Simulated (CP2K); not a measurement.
# Near-edge X-ray absorption of thieno[3,2-b]thiophene by TDDFT, part 2 of 2

Where do the core excitations of thieno[3,2-b]thiophene lie (S L₂,₃ edge), and which settings decide that?

CP2K 2026.2; core excitations of thieno[3,2-b]thiophene by linear-response TDDFT with core-valence separation.

So far. Step 2 (Geometry): The optimisation converged. Bond lengths (Å): C1–C2 1.376, C1–C8 1.423, C2–S3 1.734, S3–C4 1.731, C4–C5 1.423, C4–C8 1.405, C5–C6 1.376, C6–S7 1.734, S7–C8 1.731, C–H 1.086.

### Step 4. GW2X correction, S L₂,₃ edge

Level of this step: core excitations by linear-response TDDFT with core-valence separation, all-electron GAPW, PBEh(45%), GW2X correction of the core level, spin-orbit coupling (CP2K).

Changed: GW2X switched on. The orbitals of the earlier run with this functional and basis are copied in, so most of the SCF is skipped.

Input file run.inp:

```
&GLOBAL
  PROJECT mol
  RUN_TYPE ENERGY
  PRINT_LEVEL LOW
  PREFERRED_DIAG_LIBRARY SCALAPACK
&END GLOBAL
&FORCE_EVAL
  &DFT
    BASIS_SET_FILE_NAME EMSL_BASIS_SETS
    POTENTIAL_FILE_NAME POTENTIAL
    AUTO_BASIS RI_XAS MEDIUM
    CHARGE 0
    &MGRID
      CUTOFF 300
      REL_CUTOFF 50
      NGRIDS 5
    &END MGRID
    &QS
      METHOD GAPW
    &END QS
    &POISSON
      PERIODIC NONE
      PSOLVER WAVELET
    &END POISSON
    &SCF
      SCF_GUESS RESTART
      EPS_SCF 1.0E-07
      MAX_SCF 60
    &END SCF
    &RELATIVISTIC
      METHOD ZORA
      ZORA_TYPE MP
      TRANSFORMATION ATOM
    &END RELATIVISTIC
    &XC
      &XC_FUNCTIONAL
        &HYB_GGA_XC_PBEH
          _BETA 0.45
        &END HYB_GGA_XC_PBEH
      &END XC_FUNCTIONAL
      &HF
        FRACTION 0.45
        &MEMORY
          MAX_MEMORY 3600
        &END MEMORY
      &END HF
    &END XC
    &XAS_TDP
      &DONOR_STATES
        DEFINE_EXCITED BY_INDEX
        ATOM_LIST 3
        STATE_TYPES 2p
        N_SEARCH 16
        LOCALIZE
      &END DONOR_STATES
      TAMM_DANCOFF T
      N_EXCITED 16
      EXCITATIONS RCS_SINGLET
      EXCITATIONS RCS_TRIPLET
      SOC
      GRID S 150 200
      &KERNEL
        RI_REGION 3
        &XC_FUNCTIONAL
          &HYB_GGA_XC_PBEH
            _BETA 0.45
          &END HYB_GGA_XC_PBEH
        &END XC_FUNCTIONAL
        &EXACT_EXCHANGE
          FRACTION 0.45
        &END EXACT_EXCHANGE
      &END KERNEL
      &GW2X
      &END GW2X
    &END XAS_TDP
    &LOCALIZE
    &END LOCALIZE
  &END DFT
  &SUBSYS
    &CELL
      ABC 15 15 15
      PERIODIC NONE
    &END CELL
    &TOPOLOGY
      &CENTER_COORDINATES
      &END CENTER_COORDINATES
    &END TOPOLOGY
    &COORD
      C     1.594872   -0.140956    0.872635
      C     2.267949    0.021757   -0.316043
      S     1.214134    0.227397   -1.677156
      C    -0.187056    0.097511   -0.669914
      C    -1.594872    0.140956   -0.872635
      C    -2.267949   -0.021757    0.316043
      S    -1.214134   -0.227397    1.677156
      C     0.187056   -0.097511    0.669914
      H     2.090591   -0.282143    1.829935
      H     3.342763    0.034562   -0.472049
      H    -2.090591    0.282143   -1.829935
      H    -3.342763   -0.034562    0.472049
    &END COORD
    &KIND C
      BASIS_SET aug-cc-pVDZ
      POTENTIAL ALL
    &END KIND
    &KIND S
      BASIS_SET aug-cc-pVDZ
      POTENTIAL ALL
    &END KIND
    &KIND H
      BASIS_SET aug-cc-pVDZ
      POTENTIAL ALL
    &END KIND
  &END SUBSYS
&END FORCE_EVAL
```

Launch:

```console
$ OMP_NUM_THREADS=2 cp2k.psmp -i run.inp -o run.out
```

Numbers of over 12 decimals in the logs are rounded to 6 here.

The log of the run:

```text
 [... SCF ...]
 Total energy:                                             -1030.165628
 [...]
  # Start of calculations for donor state of type 2p for atom   3 of kind S
    The following localized MO(s) have been associated with the donor state(s)
    based on the overlap with the components of a minimal STO basis:
                                             Spin   MO index     overlap(sum)
                                                1         11          1.22492
                                                1         13          1.13900
                                                1         15          1.11629
    The next best overlap for spin 1 is 0.01592 for MO with index    9
    Mulliken population analysis retricted to the associated MO(s) yields:
                                                  Spin  MO index     charge
                                                     1        11      1.006
                                                     1        13      1.003
                                                     1        15      1.000
    - GW2X correction for donor MO with spin  1 and MO index   11:
                             iteration                convergence (eV)
                                     1                        9.197367
                                     2                        1.261858
                                     3                        0.010008
                                     4                        0.000001
      Final GW2X shift for this donor MO (eV):   2.747545
    - GW2X correction for donor MO with spin  1 and MO index   13:
                             iteration                convergence (eV)
[...]
Final GW2X shift for this donor MO (eV):   2.831869
    - GW2X correction for donor MO with spin  1 and MO index   15:
                             iteration                convergence (eV)
[...]
3                        0.010153
                                     4                        0.000001
      Final GW2X shift for this donor MO (eV):   2.844258
    Calculations done:
    First singlet XAS excitation energy (eV):                167.642877
    First triplet XAS excitation energy (eV):                167.216726
    First SOC XAS excitation energy (eV):                    166.920558
    Ionization potentials for XPS (GW2X + SOC):              172.182253
                                                             171.157439
                                                             171.071628
  !===========================================================================!
  !     End of TDDFPT driven X-rays absorption spectroscopy calculations      !
  !===========================================================================!
 ENERGY| Total FORCE_EVAL ( QS ) energy [hartree]          -1027.768389
```

The job ended after 40 s (2 threads of Arm Neoverse V2, shared host; peak memory 3.4 GiB).

The closing ENERGY line (-1027.768 Ha) differs from the SCF total energy (-1030.166 Ha); it is printed after the GW2X step and isn't used here.

The lowest line over the strength cut lies at 167.18 eV, against 164.35 eV (PBEh(45%), aug-cc-pVDZ).

Core ionisation energies at this level: S3 171.07/171.16/172.18 eV; the 2p½ level lies 1.07 eV above the 2p3/2 pair.

### Step 5. Another basis, S L₂,₃ edge

Changed: basis from aug-cc-pVDZ to 6-311G**.

Input file run.inp:

```
&GLOBAL
  PROJECT mol
  RUN_TYPE ENERGY
  PRINT_LEVEL LOW
  PREFERRED_DIAG_LIBRARY SCALAPACK
&END GLOBAL
&FORCE_EVAL
  &DFT
    BASIS_SET_FILE_NAME EMSL_BASIS_SETS
    POTENTIAL_FILE_NAME POTENTIAL
    AUTO_BASIS RI_XAS MEDIUM
    CHARGE 0
    &MGRID
      CUTOFF 300
      REL_CUTOFF 50
      NGRIDS 5
    &END MGRID
    &QS
      METHOD GAPW
    &END QS
    &POISSON
      PERIODIC NONE
      PSOLVER WAVELET
    &END POISSON
    &SCF
      SCF_GUESS ATOMIC
      EPS_SCF 1.0E-07
      MAX_SCF 60
    &END SCF
    &RELATIVISTIC
      METHOD ZORA
      ZORA_TYPE MP
      TRANSFORMATION ATOM
    &END RELATIVISTIC
    &XC
      &XC_FUNCTIONAL
        &HYB_GGA_XC_PBEH
          _BETA 0.45
        &END HYB_GGA_XC_PBEH
      &END XC_FUNCTIONAL
      &HF
        FRACTION 0.45
        &MEMORY
          MAX_MEMORY 3600
        &END MEMORY
      &END HF
    &END XC
    &XAS_TDP
      &DONOR_STATES
        DEFINE_EXCITED BY_INDEX
        ATOM_LIST 3
        STATE_TYPES 2p
        N_SEARCH 16
        LOCALIZE
      &END DONOR_STATES
      TAMM_DANCOFF T
      N_EXCITED 16
      EXCITATIONS RCS_SINGLET
      EXCITATIONS RCS_TRIPLET
      SOC
      GRID S 150 200
      &KERNEL
        RI_REGION 3
        &XC_FUNCTIONAL
          &HYB_GGA_XC_PBEH
            _BETA 0.45
          &END HYB_GGA_XC_PBEH
        &END XC_FUNCTIONAL
        &EXACT_EXCHANGE
          FRACTION 0.45
        &END EXACT_EXCHANGE
      &END KERNEL
    &END XAS_TDP
    &LOCALIZE
    &END LOCALIZE
  &END DFT
  &SUBSYS
    &CELL
      ABC 15 15 15
      PERIODIC NONE
    &END CELL
    &TOPOLOGY
      &CENTER_COORDINATES
      &END CENTER_COORDINATES
    &END TOPOLOGY
    &COORD
      C     1.594872   -0.140956    0.872635
      C     2.267949    0.021757   -0.316043
      S     1.214134    0.227397   -1.677156
      C    -0.187056    0.097511   -0.669914
      C    -1.594872    0.140956   -0.872635
      C    -2.267949   -0.021757    0.316043
      S    -1.214134   -0.227397    1.677156
      C     0.187056   -0.097511    0.669914
      H     2.090591   -0.282143    1.829935
      H     3.342763    0.034562   -0.472049
      H    -2.090591    0.282143   -1.829935
      H    -3.342763   -0.034562    0.472049
    &END COORD
    &KIND C
      BASIS_SET 6-311G**
      POTENTIAL ALL
    &END KIND
    &KIND S
      BASIS_SET 6-311G**
      POTENTIAL ALL
    &END KIND
    &KIND H
      BASIS_SET 6-311G**
      POTENTIAL ALL
    &END KIND
  &END SUBSYS
&END FORCE_EVAL
```

The log of the run:

```text
 [... SCF ...]
 Total energy:                                             -1030.246847
 [...]
  # Start of calculations for donor state of type 2p for atom   3 of kind S
    The following localized MO(s) have been associated with the donor state(s)
    based on the overlap with the components of a minimal STO basis:
                                             Spin   MO index     overlap(sum)
                                                1         11          1.21697
[...]
1        15      1.000
    Calculations done:
    First singlet XAS excitation energy (eV):                163.967716
    First triplet XAS excitation energy (eV):                163.697886
    First SOC XAS excitation energy (eV):                    163.360449
  !===========================================================================!
  !     End of TDDFPT driven X-rays absorption spectroscopy calculations      !
  !===========================================================================!
 ENERGY| Total FORCE_EVAL ( QS ) energy [hartree]          -1030.246847
```

Elapsed: 72 s, on 2 threads; peak memory 2.2 GiB; 1.9 min of CPU time.

The lowest line over the strength cut lies at 163.55 eV, against 164.35 eV (PBEh(45%), aug-cc-pVDZ).

```
                       atom  energy (eV)  states  strength, one atom
S3 (bonded to 2 C), 2 alike       163.55       1              0.0028
                                  163.72       1              0.0011
                                  163.96       2              0.0004
                                  164.10       1              0.0015
```

### Step 6. The S L₂,₃ edge level by level

```
           level  exact exchange (%)  S3 (eV)
       PBEh(45%)                  45    164.5
PBEh(45%) + GW2X                  45    167.3
```

First maxima of the broadened partial spectra.

### Step 7. Summary of results

```
S L₂,₃ edge, leading lines, PBEh(45%) + GW2X : S3 169.05 eV
```

In words: Lines are vertical, at one geometry, with no vibrational structure. GW2X ionisation energies and lines can be off by 1 to 2 eV either way, and a good line position may hide errors that cancel. Rydberg lines, and the discretised continuum above threshold, depend on the basis and the box.

[Banner, clock and machine lines of the logs are left out without a mark of their own.]

[Logs are printed without paths, hosts, clocks, repeated set-up lines and the standing remarks that a program may print on its own settings, such as how far it seeks lower states.]

[Hosts, paths, dates, database ids (printed as entryN), source tags and the programs' standing remarks are cut or masked in the printed files.]
